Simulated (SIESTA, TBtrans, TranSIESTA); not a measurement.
**two Ca(100) faces with their outer planes 3.7 Å apart: electron transport**

Wanted: T(E) and the current-voltage curve of two Ca(100) faces with their outer planes 3.7 Å apart. The current runs along the third cell vector; the first and last atoms are layers of the leads.

Method: PBE, numerical atomic orbitals (SZP), PseudoDojo norm-conserving files converted to PSML; Green functions with half-infinite leads, in the first sound run; inputs show where later runs differ, in SIESTA 5.4.2, TranSIESTA 5.4.2 and TBtrans 5.4.2.

## (1) Set-up

The cell holds 12 atoms: 12 Ca. Its edges and angles: a = 3.903 Å, b = 3.903 Å, c = 34.060 Å, α = 90.0°, β = 90.0°, γ = 90.0°. Regions: left electrode layer, 4 atoms (4 Ca); scattering region, 4 atoms (4 Ca); right electrode layer, 4 atoms (4 Ca). The structure's axis is c.

Structure file:

```xyz
12
Lattice="3.9032 0.0000 0.0000 0.0000 3.9032 0.0000 0.0000 0.0000 34.0600" Properties=species:S:1:pos:R:3 pbc="T T T"
Ca    0.0000    0.0000    1.3800
Ca    1.9516    1.9516    4.1400
Ca    0.0000    0.0000    6.9000
Ca    1.9516    1.9516    9.6600
Ca    0.0000    0.0000   12.4200
Ca    1.9516    1.9516   15.1800
Ca    0.0000    0.0000   18.8800
Ca    1.9516    1.9516   21.6400
Ca    0.0000    0.0000   24.4000
Ca    1.9516    1.9516   27.1600
Ca    0.0000    0.0000   29.9200
Ca    1.9516    1.9516   32.6800
```

## (2) One principal layer of the lead

First the electrode alone: a periodic run of one principal layer, saved for the self-energies. Its Fermi level is the reference for all that follows.

Contents of ELEC.fdf:

```
SystemLabel ELEC
NumberOfAtoms 4
NumberOfSpecies 1
%block ChemicalSpeciesLabel
  1 20 Ca
%endblock ChemicalSpeciesLabel
LatticeConstant 1.0 Ang
%block LatticeVectors
  3.903229 0.000000 0.000000
  0.000000 3.903229 0.000000
  0.000000 0.000000 11.040000
%endblock LatticeVectors
AtomicCoordinatesFormat Ang
%block AtomicCoordinatesAndAtomicSpecies
  0.000000 0.000000 1.380000 1
  1.951615 1.951615 4.140000 1
  0.000000 0.000000 6.900000 1
  1.951615 1.951615 9.660000 1
%endblock AtomicCoordinatesAndAtomicSpecies
XC.Functional GGA
XC.Authors PBE
PAO.BasisSize SZP
PAO.EnergyShift 0.01 Ry
PAO.SplitNorm 0.15
Mesh.Cutoff 300 Ry
ElectronicTemperature 300 K
Spin non-polarized
MaxSCFIterations 200
SCF.MustConverge true
SCF.DM.Tolerance 0.0001
SCF.H.Tolerance 0.001 eV
SCF.Mixer.Method Pulay
SCF.Mixer.Weight 0.05
SCF.Mixer.History 10
WriteMullikenPop 1
%block kgrid.MonkhorstPack
  8 0 0 0.0
  0 8 0 0.0
  0 0 10 0.0
%endblock kgrid.MonkhorstPack
Diag.ParallelOverK true
TS.HS.Save true
TS.DE.Save true
```

Command:

```bash
OMP_NUM_THREADS=1 mpirun -n 4 siesta ELEC.fdf > main.lead.out
```

Log:

```text
[set-up: chosen lines alone; mixer, timer, moment and ruler lines and repeats of a warning are left out throughout]
                           *  WELCOME TO SIESTA  *
reinit: Reading from file ELEC.fdf
reinit: System Label: ELEC
Semicore shell(s) with  8 electrons included in the valence for Ca
%block PAO.Basis                 # Define Basis set
# WARNING: This information might be incomplete!
Ca                    4                    # Species label, number of l-shells
 n=3   0   1                         # n, l, Nzeta
   3.189
   1.000
 n=4   0   1                         # n, l, Nzeta
   8.412
   1.000
 n=3   1   1                         # n, l, Nzeta
   3.626
   1.000
 n=4   1   1                         # n, l, Nzeta
   8.412
   1.000
%endblock PAO.Basis
siesta: System type = bulk
initatomlists: Number of atoms, orbitals, and projectors:      4    32    72
redata: Spin configuration                          = none
redata: Mesh Cutoff                                 =   300.0000 Ry
redata: Max. number of SCF Iter                     =      200
Total number of electrons:    40.000000
siesta: k-grid: Number of k-points = 360
Attempting to read DM from file... Failed...
InitMesh: MESH = 48 x 48 x 120 = 276480
InitMesh: Mesh cutoff (required, used) =   300.000   326.532 Ry
[...]
iscf     Eharris(eV)        E_KS(eV)     FreeEng(eV)     dDmax    Ef(eV) dHmax(eV)
   scf:    1    -4199.655675    -4207.979536    -4207.985337  1.305430 -2.948979  2.135382
   scf:    2    -4208.019726    -4207.999689    -4208.005502  0.003885 -2.954759  2.005188
   scf:    3    -4208.263691    -4208.143851    -4208.149760  0.056794 -3.039157  0.021827
   scf:    4    -4208.138941    -4208.141601    -4208.147514  0.007561 -3.053070  0.256716
   scf:    5    -4208.145752    -4208.143860    -4208.149775  0.007002 -3.044293  0.001951
mix: Pulay -- inversion failed, > SVD [rank/size] 2 / 4
   scf:    6    -4208.143860    -4208.143860    -4208.149775  0.000053 -3.044227  0.000027
SCF Convergence by DM+H criterion
max |DM_out - DM_in|         :     0.0000531249
max |H_out - H_in|      (eV) :     0.0000274568
SCF cycle converged after 6 iterations
[...]
siesta: E_KS(eV) =            -4208.1439
[...]
Max    0.000001    constrained
[...]
siesta: Final energy (eV):
siesta:  Band Struct. =   -1072.708229
siesta:       Kinetic =    1412.627104
siesta:       Hartree =    1054.206553
siesta:         Edftu =       0.000000
siesta:       Eso     =       0.000000
siesta:    Ext. field =       0.000000
siesta:         Exch. =    -735.370581
siesta:         Corr. =     -53.418016
siesta:     Bulk bias =       0.000000
siesta:   Exch.-corr. =    -788.788597
siesta:  Ion-electron =   -3851.052616
siesta:       Ion-ion =   -2035.136305
siesta:       Ekinion =       0.000000
siesta: D3 dispersion =       0.000000
siesta:         Total =   -4208.143860
siesta:         Fermi =      -3.044227
[...]
WARNING: BASIS_ENTHALPY and BASIS_HARRIS_ENTHALPY files are deprecated. They will be removed in future releases.
[...]
Mulliken Atomic Populations:
Atom #   charge [q] valence [e]  Species
     1    -0.000000   10.000000  Ca
     2     0.000000   10.000000  Ca
     3    -0.000000   10.000000  Ca
     4     0.000000   10.000000  Ca
--------------------
 Total    -0.000000
[...]
Job completed
Job completed
```

Wall time 3.2 s (4 MPI ranks of Arm Neoverse V1, shared host); peak memory 0.73 GiB.

Numbers from this step:

```
free energy                                    : -4208.1498 eV
Fermi energy                                   : -3.044 eV
orbitals                                       : 32
largest coupling past the next principal layer : 0 eV
```

SIESTA lists orbital radii in bohr. The longest on the lead's atoms, 8.41 bohr, is 4.45 Å, so two such orbitals overlap up to 8.90 Å; the nearest atoms of layers two apart are 14.07 Å apart. The projectors of the pseudopotentials let the Hamiltonian reach a little farther than the overlap.

The open system couples each principal layer to its neighbours alone. The stored Hamiltonian has no element past the next layer.

## (3) Self-consistent junction, 0 V

This step: PBE, numerical atomic orbitals (SZP), PseudoDojo norm-conserving files converted to PSML; open system by non-equilibrium Green functions (TranSIESTA 5.4.2).

The scattering region is made self-consistent with the leads attached; the density comes from a contour in the complex plane, and the charge is free to flow in or out.

Contents of DEV.fdf:

```
SystemLabel DEV
NumberOfAtoms 12
NumberOfSpecies 1
%block ChemicalSpeciesLabel
  1 20 Ca
%endblock ChemicalSpeciesLabel
LatticeConstant 1.0 Ang
%block LatticeVectors
  3.903229 0.000000 0.000000
  0.000000 3.903229 0.000000
  0.000000 0.000000 34.060000
%endblock LatticeVectors
AtomicCoordinatesFormat Ang
%block AtomicCoordinatesAndAtomicSpecies
  0.000000 0.000000 1.380000 1
  1.951615 1.951615 4.140000 1
  0.000000 0.000000 6.900000 1
  1.951615 1.951615 9.660000 1
  0.000000 0.000000 12.420000 1
  1.951615 1.951615 15.180000 1
  0.000000 0.000000 18.880000 1
  1.951615 1.951615 21.640000 1
  0.000000 0.000000 24.400000 1
  1.951615 1.951615 27.160000 1
  0.000000 0.000000 29.920000 1
  1.951615 1.951615 32.680000 1
%endblock AtomicCoordinatesAndAtomicSpecies
XC.Functional GGA
XC.Authors PBE
PAO.BasisSize SZP
PAO.EnergyShift 0.01 Ry
PAO.SplitNorm 0.15
Mesh.Cutoff 300 Ry
ElectronicTemperature 300 K
Spin non-polarized
MaxSCFIterations 200
SCF.MustConverge true
SCF.DM.Tolerance 0.002
SCF.H.Tolerance 0.03 eV
TS.SCF.DM.Tolerance 0.0001
TS.SCF.H.Tolerance 2.205e-04 Ry
SCF.Mixer.Method Pulay
SCF.Mixer.Weight 0.05
SCF.Mixer.History 10
WriteMullikenPop 1
%block kgrid.MonkhorstPack
  8 0 0 0.0
  0 8 0 0.0
  0 0 2 0.0
%endblock kgrid.MonkhorstPack
%block TS.Elecs
  Left
  Right
%endblock TS.Elecs
%block TS.Elec.Left
  HS ELEC.TSHS
  DM-init bulk
  chemical-potential Left
  semi-inf-direction -A3
  electrode-position 1
  bulk true
  Eta 0.0001 eV
  Out-of-core true
  tbt.Out-of-core false
%endblock TS.Elec.Left
%block TS.Elec.Right
  HS ELEC.TSHS
  DM-init bulk
  chemical-potential Right
  semi-inf-direction +A3
  electrode-position end -1
  bulk true
  Eta 0.0001 eV
  Out-of-core true
  tbt.Out-of-core false
%endblock TS.Elec.Right
%block TS.ChemPots
  Left
  Right
%endblock TS.ChemPots
%block TS.ChemPot.Left
  mu V/2
  contour.eq
    begin
      C-Left
      T-Left
    end
%endblock TS.ChemPot.Left
%block TS.Contour.C-Left
  part circle
  from -70.0 eV + V/2 to -10 kT + V/2
  points 40
  method g-legendre
%endblock TS.Contour.C-Left
%block TS.Contour.T-Left
  part tail
  from prev to inf
  points 10
  method g-fermi
%endblock TS.Contour.T-Left
%block TS.ChemPot.Right
  mu -V/2
  contour.eq
    begin
      C-Right
      T-Right
    end
%endblock TS.ChemPot.Right
%block TS.Contour.C-Right
  part circle
  from -70.0 eV - V/2 to -10 kT - V/2
  points 40
  method g-legendre
%endblock TS.Contour.C-Right
%block TS.Contour.T-Right
  part tail
  from prev to inf
  points 10
  method g-fermi
%endblock TS.Contour.T-Right
TS.Elecs.Neglect.Principal true
TS.Contours.Eq.Pole 2.5 eV
%block TS.Contours.nEq
  neq
%endblock TS.Contours.nEq
%block TS.Contour.nEq.neq
  part line
  from -|V|/2 - 5 kT to |V|/2 + 5 kT
  delta 0.02 eV
  method mid-rule
%endblock TS.Contour.nEq.neq
Diag.ParallelOverK true
SaveElectrostaticPotential true
DM.UseSaveDM true
SolutionMethod transiesta
TS.Voltage 0 eV
TS.SCF.dQ.Converge false
TS.Contours.nEq.Eta 0.005 eV
```

Command:

```bash
OMP_NUM_THREADS=1 mpirun -n 4 siesta DEV.fdf > main.scf0.out
```

Log:

```text
[set-up: chosen lines alone; mixer, timer, moment and ruler lines and repeats of a warning are left out throughout]
                           *  WELCOME TO SIESTA  *
reinit: Reading from file DEV.fdf
reinit: System Label: DEV
Semicore shell(s) with  8 electrons included in the valence for Ca
# WARNING: This information might be incomplete!
siesta: System type = bulk
initatomlists: Number of atoms, orbitals, and projectors:     12    96   216
redata: Spin configuration                          = none
redata: Mesh Cutoff                                 =   300.0000 Ry
redata: Max. number of SCF Iter                     =      200
Total number of electrons:   120.000000
siesta: k-grid: Number of k-points = 77
Electrode: Left has very few k-points in the semi-infinite direction, at least 20 is recommended.
ts: Voltage                                         =    0.0000 Volts
ts: Electronic temperature                          =  300.000000 K
ts: Solution method                                 =    BTD
ts:           >> Electrodes <<
ts: >> Left
ts:   Semi-infinite direction for electrode         = negative wrt. E3
ts:   Chemical shift                                =    0.000000 eV
ts:   Electronic temperature                        =  300.000000 K
ts:   Bulk H, S in electrode region                 =    T
ts: >> Right
ts:   Semi-infinite direction for electrode         = positive wrt. E3
ts:   Chemical shift                                =    0.000000 eV
ts:   Electronic temperature                        =  300.000000 K
ts:   Bulk H, S in electrode region                 =    T
ts:            >> Residual contour <<
ts:    Number of poles                              =   16
ts:          >> Equilibrium contour <<
 Left principal cell is perfect!
 Right principal cell is perfect!
Attempting to read DM, EDM from TSDE file... Failed...
Attempting to read DM from file... Failed...
transiesta: Initialization run using siesta
InitMesh: MESH = 48 x 48 x 360 = 829440
InitMesh: Mesh cutoff (required, used) =   300.000   308.758 Ry
[...]
iscf     Eharris(eV)        E_KS(eV)     FreeEng(eV)     dDmax    Ef(eV) dHmax(eV)
   scf:    1   -12599.140483   -12623.346719   -12623.364519  1.323264 -2.896864 10.738757
   scf:    2   -12612.002490   -12620.658394   -12620.677960  0.067468 -3.089257 21.866888
   scf:    3   -12623.640315   -12623.909732   -12623.928362  0.041882 -2.934634  3.586049
   scf:    4   -12623.913532   -12623.918849   -12623.937488  0.003567 -2.938575  4.889355
   scf:    5   -12624.521569   -12624.267178   -12624.286730  0.034996 -3.122627  1.374243
   scf:    6   -12624.365642   -12624.333758   -12624.353086  0.020479 -3.199408  0.676699
   scf:    7   -12624.140977   -12624.258732   -12624.278171  0.009628 -3.232751  2.791310
   scf:    8   -12624.370298   -12624.334464   -12624.353693  0.012561 -3.206860  0.827034
   scf:    9   -12624.328210   -12624.338945   -12624.358167  0.006809 -3.185186  0.475384
   scf:   10   -12624.341370   -12624.341190   -12624.360342  0.002539 -3.190177  0.060019
   scf:   11   -12624.341151   -12624.341198   -12624.360369  0.000314 -3.191605  0.046472
   scf:   12   -12624.339636   -12624.340625   -12624.359854  0.000901 -3.196048  0.284029
   scf:   13   -12624.340715   -12624.341128   -12624.360333  0.000967 -3.191940  0.099432
   scf:   14   -12624.341161   -12624.341145   -12624.360351  0.000149 -3.192470  0.083439
   scf:   15   -12624.341190   -12624.341191   -12624.360400  0.000292 -3.193087  0.000750
SCF Convergence by DM+H criterion
max |DM_out - DM_in|         :     0.0002924106
max |H_out - H_in|      (eV) :     0.0007496836
SCF cycle converged after 15 iterations
[...]
*  WELCOME TO TRANSIESTA  *
[...]
transiesta: Initializing bulk DM in electrodes.
[...]
transiesta: Charge distribution, target =    120.00000
Total charge                  [Q]  :    120.01246
Device                        [D]  :     39.50147
Left                          [E1] :    39.53605
Left                 / device [C1] :     0.48747
Right                         [E2] :    39.53605
Right                / device [C2] :     0.48747
Other                         [O]  :      0.46395
Excess charge                [dQ]  :  1.24598E-02
ts-q:         D        E1        C1        E2        C2         dQ
ts-q:    39.543    39.536     0.500    39.536     0.500  0.801E-01
[...]
iscf     Eharris(eV)        E_KS(eV)     FreeEng(eV)     dDmax    Ef(eV) dHmax(eV)
ts-scf:    1   -16178.932546   -16178.715450   -16178.715450  0.010780 -3.193087  1.815666
ts-q:    39.269    39.536     0.440    39.536     0.440 -0.316E+00
ts-scf:    2   -16171.670857   -16176.397971   -16176.397971  0.027260 -3.193087  8.165550
ts-q:    39.499    39.536     0.488    39.536     0.488  0.985E-02
ts-scf:    3   -16179.907004   -16178.382859   -16178.382859  0.022452 -3.193087  0.177772
ts-q:    39.494    39.536     0.484    39.536     0.484 -0.988E-03
ts-scf:    4   -16178.246700   -16178.316062   -16178.316062  0.000730 -3.193087  0.055694
ts-q:    39.503    39.536     0.483    39.536     0.483  0.579E-02
ts-scf:    5   -16178.345490   -16178.330574   -16178.330574  0.001716 -3.193087  0.126573
ts-q:    39.431    39.536     0.460    39.536     0.460 -0.112E+00
ts-scf:    6   -16176.775367   -16177.669933   -16177.669933  0.010171 -3.193087  2.414059
ts-q:    39.489    39.536     0.480    39.536     0.480 -0.152E-01
ts-scf:    7   -16178.784508   -16178.227768   -16178.227768  0.008026 -3.193087  0.336842
ts-q:    39.501    39.536     0.484    39.536     0.484  0.447E-02
ts-scf:    8   -16178.433933   -16178.330353   -16178.330353  0.001686 -3.193087  0.088339
mix: Pulay -- inversion failed, > SVD [rank/size] 5 / 7
ts-q:    39.499    39.536     0.483    39.536     0.483  0.262E-03
ts-scf:    9   -16178.283652   -16178.307406   -16178.307406  0.000334 -3.193087  0.002002
ts-q:    39.499    39.536     0.483    39.536     0.483  0.254E-03
ts-scf:   10   -16178.307054   -16178.307231   -16178.307231  0.000010 -3.193087  0.001935
SCF Convergence by DM+H criterion
max |DM_out - DM_in|         :     0.0000097143
max |H_out - H_in|      (eV) :     0.0019350551
     Q(TS) - Q(dev)          :     0.0002538229
SCF cycle converged after 10 iterations
[...]
siesta: E_KS(eV) =           -12624.3903
[...]
Max    0.813837    constrained
[...]
Max    0.813837    constrained
[...]
transiesta: Charge distribution, target =    120.00000
Total charge                  [Q]  :    120.00025
Device                        [D]  :     39.49882
Left                          [E1] :    39.53605
Left                 / device [C1] :     0.48269
Right                         [E2] :    39.53605
Right                / device [C2] :     0.48269
Other                         [O]  :      0.46395
Excess charge                [dQ]  :  2.53823E-04
[...]
siesta: Final energy (eV):
siesta:  Band Struct. =   -3239.034036
siesta:       Kinetic =    4235.617564
siesta:       Hartree =    3353.331541
siesta:         Edftu =       0.000000
siesta:       Eso     =       0.000000
siesta:    Ext. field =       0.000000
siesta:         Exch. =   -2205.258295
siesta:         Corr. =    -160.059541
siesta:     Bulk bias =       0.000000
siesta:   Exch.-corr. =   -2365.317836
siesta:  Ion-electron =  -11954.630635
siesta:       Ion-ion =   -5893.390885
siesta:       Ekinion =       0.000000
siesta: D3 dispersion =       0.000000
siesta:         Total =  -12624.390251
ts:         E-dN  =       0.000000
ts:     Band Stru =   -1079.479583
ts:       Kinetic =    1412.181741
ts:      Ion-elec =  -12685.111792
ts:         Total =  -16178.307231
siesta:         Fermi =      -3.193087
siesta: Atomic forces (eV/Ang):
siesta:      1    0.000001    0.000001   -0.000115
siesta:      2   -0.000001   -0.000001    0.000492
siesta:      3    0.000001    0.000001   -0.003780
siesta:      4   -0.000001   -0.000001    0.012126
siesta:      5    0.000001    0.000001   -0.021246
siesta:      6   -0.000001   -0.000001    0.813837
siesta:      7    0.000000    0.000000   -0.813837
siesta:      8   -0.000001   -0.000001    0.021245
siesta:      9    0.000001    0.000001   -0.012125
siesta:     10   -0.000001   -0.000001    0.003779
siesta:     11    0.000001    0.000001   -0.000492
siesta:     12   -0.000001   -0.000001    0.000116
siesta: ----------------------------------------
siesta:    Tot   -0.000000   -0.000000    0.000000
[...]
WARNING: BASIS_ENTHALPY and BASIS_HARRIS_ENTHALPY files are deprecated. They will be removed in future releases.
[...]
Mulliken Atomic Populations:
Atom #   charge [q] valence [e]  Species
     1    -0.000000   10.000000  Ca
     2     0.000000   10.000000  Ca
     3     0.000317    9.999683  Ca
     4    -0.009688   10.009688  Ca
     5     0.005658    9.994342  Ca
     6     0.003586    9.996414  Ca
     7     0.003586    9.996414  Ca
     8     0.005658    9.994342  Ca
     9    -0.009688   10.009688  Ca
    10     0.000317    9.999683  Ca
    11    -0.000000   10.000000  Ca
    12     0.000000   10.000000  Ca
--------------------
 Total    -0.000254
[...]
Job completed
Job completed
```

It took 21 s on 4 MPI ranks; peak memory 0.89 GiB.

Numbers from this step:

- orbitals: 96
- excess charge of the open region: 2.54e-4 e

The open region is not held to a fixed charge; it ends 2.5e-4 electron over neutrality, which is small.

(Part 1 of 3 ends here.)

[Logs are printed without paths, hosts, clocks, repeated set-up lines and the standing remarks that a program may print on its own settings, such as how far it seeks lower states.]

[Hosts, paths, dates, database ids (printed as entryN), source tags and the programs' standing remarks are cut or masked in the printed files.]

[The hand estimate by Mott's formula is printed only where it lies within 25 % of the full integral.]
